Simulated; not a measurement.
# From PBEsol to G0W0: MoTe2/MoTe2/MoTe2 (multilayer of trigonal-prismatic sheets)

Wanted: the fundamental gap of MoTe2/MoTe2/MoTe2 (multilayer of trigonal-prismatic sheets) with a many-body correction, and what it costs.

Main program and level: unnamed code; PBEsol, then G0W0 on it, plane waves, PAW.

Report form: the programs' logs are mostly left out.

**1. The starting structure**

The cell holds 9 atoms: 3 Mo and 6 Te. Its edges and angles: a = 3.550 Å, b = 3.550 Å, c = 62.100 Å, α = 90.0°, β = 90.0°, γ = 120.0°. Regions: layer 1 (MoTe2), 3 atoms (1 Mo and 2 Te); layer 2 (MoTe2), 3 atoms (1 Mo and 2 Te); layer 3 (MoTe2), 3 atoms (1 Mo and 2 Te). Vacuum lies along c.

The start is a generated structure, not a measured one. At the settings of the band run the largest force is still 0.12 eV/Å. Spin-orbit coupling is left out unless a step names it. The default PAW set here is soft_2. Its files were made with PBE. The Coulomb interaction is cut off across the vacuum.

**2. Relaxing the structure**

Gaps follow bond lengths, so the structure is brought to rest first.

This step: DFT, PBEsol-D3(BJ), plane waves, PAW.

Input file input.yaml:

```yaml
crystal:
  lattice:
    - [3.55, 0.0, 0.0]
    - [-1.775, 3.0743901834, 0.0]
    - [0.0, 0.0, 62.1]
  atoms:
    - { symbol: Mo, position: [0.3333333333, 0.6666666667, 0.3885668277] }
    - { symbol: Te, position: [0.6666666667, 0.3333333333, 0.4177133656] }
    - { symbol: Te, position: [0.6666666667, 0.3333333333, 0.3594202899] }
    - { symbol: Mo, position: [0.6666666667, 0.3333333333, 0.5] }
    - { symbol: Te, position: [0.3333333333, 0.6666666667, 0.5291465378] }
    - { symbol: Te, position: [0.3333333333, 0.6666666667, 0.4708534622] }
    - { symbol: Mo, position: [0.3333333333, 0.6666666667, 0.6114331723] }
    - { symbol: Te, position: [0.6666666667, 0.3333333333, 0.6405797101] }
    - { symbol: Te, position: [0.6666666667, 0.3333333333, 0.5822866344] }
  periodic: [true, true, false]
kpoints:
  mp_grid: { grid: [9, 9, 1] }
hamiltonian:
  xc: pbesol
  dispersion: d3bj
scf:
  occupations: { method: fermi_dirac, width: 0.02 }
relax:
  f_tol: 0.01
  max_steps: 100
  cell: {}
output:
  write_density: true
  write_potential: true
  elf: true
  volumetric_format: npy
```

Launch:

```bash
dft run input.yaml --threads 3 --pin off --max-ram 92160MiB --backend cuda --events-out ev --progress --plain --runs-dir out --devices 1 --max-vram 13GiB
```

Elapsed: 25 s, on 1 × NVIDIA H100 80GB HBM3 (shared by 6 runs) with 3 threads of AMD EPYC 7R13 (Zen 3), shared host; peak memory 1.1 GiB.

Relaxation path:

| step | energy less that of the first step (eV) | largest force component (eV/Å) | volume (Å³) |
| --- | --- | --- | --- |
| 1 | 0.0000 | 0.5071 | 677.76 |
| 2 | -0.1573 | 0.8909 | 613.32 |
| 3 | -0.3393 | 0.3150 | 632.16 |
| 4 | -0.3545 | 0.0327 | 635.77 |
| 5 | -0.3548 | 0.0031 | 635.48 |
| 6* | -0.3521 | 0.0031 | 635.48 |

Relaxation steps marked * repeat the geometry before them on a plane-wave basis chosen anew for their cell, so energy and pressure can jump there.

The run keeps the 12 symmetry operations that it works with, so distortions that break them were not tested.

```csv
cell as run,before,after,change
a (Å),3.550,3.437,-3.2 %
b (Å),3.550,3.437,-3.2 %
```

The atoms that moved most (Å, along periodic axes as changes of fractional coordinates times the final cell, across vacuum about the mean position):

```csv
atom,dx,dy,dz,length
Te2,0.000,0.000,0.263,0.263
Te9,0.000,0.000,-0.263,0.263
Mo7,0.000,0.000,-0.255,0.255
Mo1,0.000,0.000,0.255,0.255
Te3,0.000,0.000,0.250,0.250
Te8,0.000,0.000,-0.250,0.250
```

**3. The PBEsol band structure**

Levels along a band path, at the cheap level, show where the edges lie and whether the meshes to come will hold them.

This step: DFT, PBEsol, plane waves, PAW.

The cell differs from the one that the last finished run ended in (c 62.100 → 57.100 Å).

Input file input.yaml:

```yaml
crystal:
  lattice:
    - [3.4374752561, 0.0, 0.0]
    - [-1.7187376281, 2.9769408967, 0.0]
    - [0.0, 0.0, 57.1]
  atoms:
    - { symbol: Mo, position: [0.3333333333, 0.6666666667, 0.3832689215] }
    - { symbol: Te, position: [0.6666666667, 0.3333333333, 0.4151172609] }
    - { symbol: Te, position: [0.6666666667, 0.3333333333, 0.3514869181] }
    - { symbol: Mo, position: [0.6666666667, 0.3333333333, 0.5] }
    - { symbol: Te, position: [0.3333333333, 0.6666666667, 0.5317733712] }
    - { symbol: Te, position: [0.3333333333, 0.6666666667, 0.4682266288] }
    - { symbol: Mo, position: [0.3333333333, 0.6666666667, 0.6167310785] }
    - { symbol: Te, position: [0.6666666667, 0.3333333333, 0.6485130819] }
    - { symbol: Te, position: [0.6666666667, 0.3333333333, 0.5848827391] }
  periodic: [true, true, false]
kpoints:
  mp_grid: { grid: [6, 6, 1] }
  band_path:
    path:
      - [0, 0, 0]
      - [0.5, 0, 0]
      - [0.3333333333333, 0.3333333333333, 0]
      - [0, 0, 0]
    npoints: 10
hamiltonian:
  xc: pbesol
scf:
  occupations: { method: fermi_dirac, width: 0.02 }
  n_extra_bands: 7
output:
  eigenvalues: true
  forces: true
  stress: true
  write_density: true
  write_potential: true
  elf: true
  volumetric_format: npy
```

Elapsed: 8.1 s, on 1 × NVIDIA H100 80GB HBM3 (shared by 6 runs) with 3 threads; peak memory 1.2 GiB.

This step gave:

```
filled bands                    : 69
gap                             : 0.5305 eV
valence top at                  : k = (0.033, 0.033, 0.000)
conduction bottom at            : k = (0.200, 0.200, 0.000)
least direct gap                : 1.092 eV
cell height                     : 57.10 Å
thickness between outer atoms   : 16.96 Å
ionisation potential (top face) : 4.555 eV
electron affinity (top face)    : 4.024 eV
```

The gap is indirect, with the least direct gap 0.56 eV higher.

Electronic bands along the path, in eV, zero at the top of the highest nominally filled band:

```
  point  band 66  band 67  band 68  band 69  band 70  band 71  band 72  band 73
      Γ    -1.07    -1.07    -0.03    -0.02     2.93     2.93     2.99     2.99
halfway    -1.19    -1.16    -1.14    -1.06     1.12     1.30     1.55     1.79
      M    -1.19    -0.67    -0.44    -0.26     1.29     1.33     1.36     1.40
halfway    -1.89    -0.71    -0.54    -0.39     1.18     1.28     1.34     1.52
      K    -2.05    -0.54    -0.39    -0.22     0.87     1.00     1.00     1.02
halfway    -1.15    -0.96    -0.83    -0.76     0.65     0.93     1.29     1.56
      Γ    -1.07    -1.07    -0.03    -0.02     2.93     2.93     2.99     2.99
```

Valence density in the ca plane at fractional y = 0.333, with atoms of Te and Mo within 0.2 Å of it. It is the smooth field of the valence electrons, not physical close to the nuclei.

Values in units of 1e0 e/Å³, 5 rows by 16 columns, each cell a mean:
```
0.0 0.0 0.0 0.0 0.0 0.1 1.0 2.2 0.3 0.3 2.1 1.2 0.1 0.2 0.4 2.3
0.0 0.0 0.0 0.0 0.0 0.1 3.7 9.4 0.4 0.4 8.8 4.4 0.1 0.1 0.6 5.6
0.0 0.0 0.0 0.0 0.0 0.1 1.1 2.6 0.3 0.3 2.4 1.3 0.1 0.2 0.4 2.5
0.0 0.0 0.0 0.0 0.0 0.0 0.2 0.3 0.3 0.4 0.3 0.2 0.1 0.4 0.4 0.3
0.0 0.0 0.0 0.0 0.0 0.0 0.1 0.3 0.4 0.4 0.3 0.2 0.1 0.4 0.4 0.2
```
Columns run along c (16.0 Å, from fractional 0.23 to 0.51 of the cell), rows up along a (3.4 Å). Atoms in or near the plane, at fractional coordinates: Te at (0.42, 0.67), Te at (0.35, 0.67), Mo at (0.50, 0.67).

Electrostatic potential energy in the ca plane at fractional y = 0.333, with atoms of Te and Mo within 0.2 Å of it. With pseudopotentials it is smooth inside the atoms' cores, unlike the true potential.

Ten even steps from '0' (-34 eV) to '9' (12 eV), each cell a mean:
```
77777777777777776522235666652223567666665311
77777777777777776248733666524873467766664000
77777777777777765289962566528996267777662000
77777777777777765279943666527995367776663000
77777777777777776324324666532432567766665100
77777777777777776643355555554335667665555544
77777777777777777666666544566666676653345666
77777777777777777766665434566666776653245666
77777777777777777665566545565556677654456655
```
Columns run along c (16.0 Å, from fractional 0.23 to 0.51 of the cell; values clipped at the 3rd and 97th percentile), rows up along a (3.4 Å). Atoms in or near the plane, at fractional coordinates: Te at (0.42, 0.67), Te at (0.35, 0.67), Mo at (0.50, 0.67).

**4. The quasiparticle correction**

G0W0 replaces the xc potential by the self-energy, built once from these orbitals. Only a window of levels is corrected, while the sums run over the empty bands that the input names.

This step: G0W0 on PBEsol, plane waves, PAW.

input.yaml, the sections that differ from step 3:

```yaml
kpoints:
  mp_grid: { grid: [9, 9, 1] }
scf:
  occupations: { method: fixed }
  convergence: { dr2_threshold: 1.0e-10 }
gw:
  n_empty_bands: 777
  ecut_chi: 70.0
  qp_bands: [v3, c3]
  qp_kpoints: band_edges
  screening: { model: contour_deformation }
# crystal, hamiltonian: as in step 3
# output: removed
```

Elapsed: 4.6 min, on 1 × NVIDIA H100 80GB HBM3 (shared by 6 runs) with 3 threads; peak memory 4.9 GiB; 8.1 min of CPU time.

Numbers from this step:

| Property | Result |
| --- | --- |
| bands summed | 846 |
| plane waves in the screening matrix | 803 |
| q-points in the mesh | 81 |
| G0W0 gap on the mesh | 0.9444 eV |
| k of the valence top | 0, 0, 0 |
| k of the conduction bottom | 0.2222, 0.2222, 0 |
| starting gap on the mesh | 0.6415 eV |
| Z at the valence top | 0.7343 |
| Z at the conduction bottom | 0.7321 |
| least direct G0W0 gap on the computed points | 1.317 eV |

The gap on the mesh goes from 0.64 eV to 0.94 eV, a correction of +0.30 eV. Between the two edge states, bare exchange in place of the xc potential would open the gap by 3.98 eV, and correlation takes back 3.68 eV. The start differs from the 0.53 eV found before because this mesh misses an edge.

Limits: finite bands, cutoff and mesh; coarse mesh for a sheet; no spin-orbit coupling. v1 is the top filled band, c1 the lowest empty one. The levels before and after the correction (eV, zero at the valence-band top of each column):

```csv
,conduction bottom,valence top
Kohn-Sham,0.64,0.00
G0W0,0.94,0.00
```

```csv
,level,occupation,energy (eV)
Kohn-Sham,Γ v3,2,-1.051
Kohn-Sham,Γ v2,2,-0.002
Kohn-Sham,Γ v1,2,0.000
Kohn-Sham,Γ c1-c2,0,2.950
Kohn-Sham,Γ c3,0,3.016
Kohn-Sham,(0.222 0.222 0) v3,2,-0.821
Kohn-Sham,(0.222 0.222 0) v2,2,-0.698
Kohn-Sham,(0.222 0.222 0) v1,2,-0.592
Kohn-Sham,(0.222 0.222 0) c1,0,0.641
Kohn-Sham,(0.222 0.222 0) c2,0,0.954
Kohn-Sham,(0.222 0.222 0) c3,0,1.409
G0W0,Γ v3,2,-0.978
G0W0,Γ v2,2,-0.159
G0W0,Γ v1,2,0.000
G0W0,Γ c1-c2,0,3.194
G0W0,Γ c3,0,3.249
G0W0,(0.222 0.222 0) v3,2,-0.839
G0W0,(0.222 0.222 0) v2,2,-0.724
G0W0,(0.222 0.222 0) v1,2,-0.609
G0W0,(0.222 0.222 0) c1,0,0.944
G0W0,(0.222 0.222 0) c2,0,1.272
G0W0,(0.222 0.222 0) c3,0,1.735
```

The parts of the quasiparticle energy at the two band edges (eV; QP = start + Σx + Σc − Vxc):

```
 run               edge  start      Σx     Σc     Vxc     Z     QP
G0W0        valence top  -4.58  -18.50   0.39  -18.33  0.73  -4.35
G0W0  conduction bottom  -3.94  -13.90  -3.29  -17.72  0.73  -3.41
```

The mesh misses an edge: the PBEsol gap is 0.64 eV on it and 0.53 eV over path and its own mesh together. Taking the shift of +0.30 eV as rigid gives 0.83 eV for the zone.

**5. Spin-orbit coupling**

Spin-orbit coupling can split or shift the edges; a non-collinear run measures by how much.

This step: DFT, PBEsol with spin-orbit coupling, plane waves, PAW.

input.yaml, the sections that differ from step 4:

```yaml
kpoints:
  mp_grid: { grid: [6, 6, 1] }
  band_path:
    path:
      - [0.0, 0.0, 0.0]
      - [0.5, 0.0, 0.0]
      - [0.3333333333, 0.3333333333, 0.0]
      - [0.0333333333, 0.0333333333, 0.0]
      - [0.2, 0.2, 0.0]
    npoints: 1
scf:
  occupations: { method: fermi_dirac, width: 0.02 }
  n_extra_bands: 14
magnetization:
  noncollinear: true
  spin_orbit: true
output:
  eigenvalues: true
  forces: true
  stress: true
# crystal, hamiltonian: as in step 4
# gw: removed
```

Wall time 13 s (1 × NVIDIA H100 80GB HBM3 (shared by 6 runs) with 3 threads); peak memory 1.4 GiB.

This step gave:

```yaml
gap: 0.5466 eV
valence_top_at: Γ
conduction_bottom_at: k = (0.200, 0.200, 0.000)
least_direct_gap: 1.017 eV
cell_height: 57.10 Å
thickness_between_outer_atoms: 16.96 Å
ionisation_potential_top_face: 4.550 eV
electron_affinity_top_face: 4.004 eV
```

The gap stands +0.02 eV against PBEsol.

With spin-orbit coupling the PBEsol gap goes from 0.530 eV to 0.547 eV, a change of +0.016 eV, read at the same corners and edge points and on the mesh. Added to the G0W0 gap, 0.833 eV (0.944 eV on the mesh, less 0.111 eV for edges off it), it gives 0.850 eV.

**6. What came out**

* PBEsol gap: 0.53 eV, indirect
* G0W0 gap on the mesh: 0.94 eV, from k = Γ to k = (0.222, 0.222, 0.000)
* G0W0 gap over the zone (rigid shift): 0.83 eV
* with the spin-orbit change: 0.85 eV
* GW settings: 9×9×1 mesh, 777 empty bands, screening to 70 eV
* known limits: not at the basis limit; coarse mesh for a sheet

**Reading.** The correction moves the gap on the mesh from 0.64 eV to 0.94 eV (+0.30 eV): the valence edge shifts by +0.23 eV and the conduction edge by +0.53 eV on the run's own scale; in a sheet such absolute shifts are far from their band limit. Z is 0.73 and 0.73 at the edges, as usual for well-defined quasiparticles. The GW step took 4.6 min, about 34 times the 8.1 s of the PBEsol step. The run is at finite bands, cutoff and mesh; with a second rung (379 bands and 38 eV gave 0.88 eV, 846 bands and 70 eV 0.94 eV), a line in one over the bands estimates the limit at 1.00 eV on this mesh. The mesh in the plane is coarse for a sheet; gap and any exciton binding can still move on denser ones.

[Paths, hosts, dates, memory and timing lines, banners, echoed tables and standing remarks are left out of the program output.]

[Logs are printed without paths, hosts, clocks, repeated set-up lines and the standing remarks that a program may print on its own settings, such as how far it seeks lower states.]

[Runs of the session that timed out or met a known fault of the program may be left out.]

[Cells called generated may have been cut or substituted from an entry of the Crystallography Open Database or the Materials Project.]

[Hosts, paths, dates, database ids (printed as entryN), source tags and the programs' standing remarks are cut or masked in the printed files.]
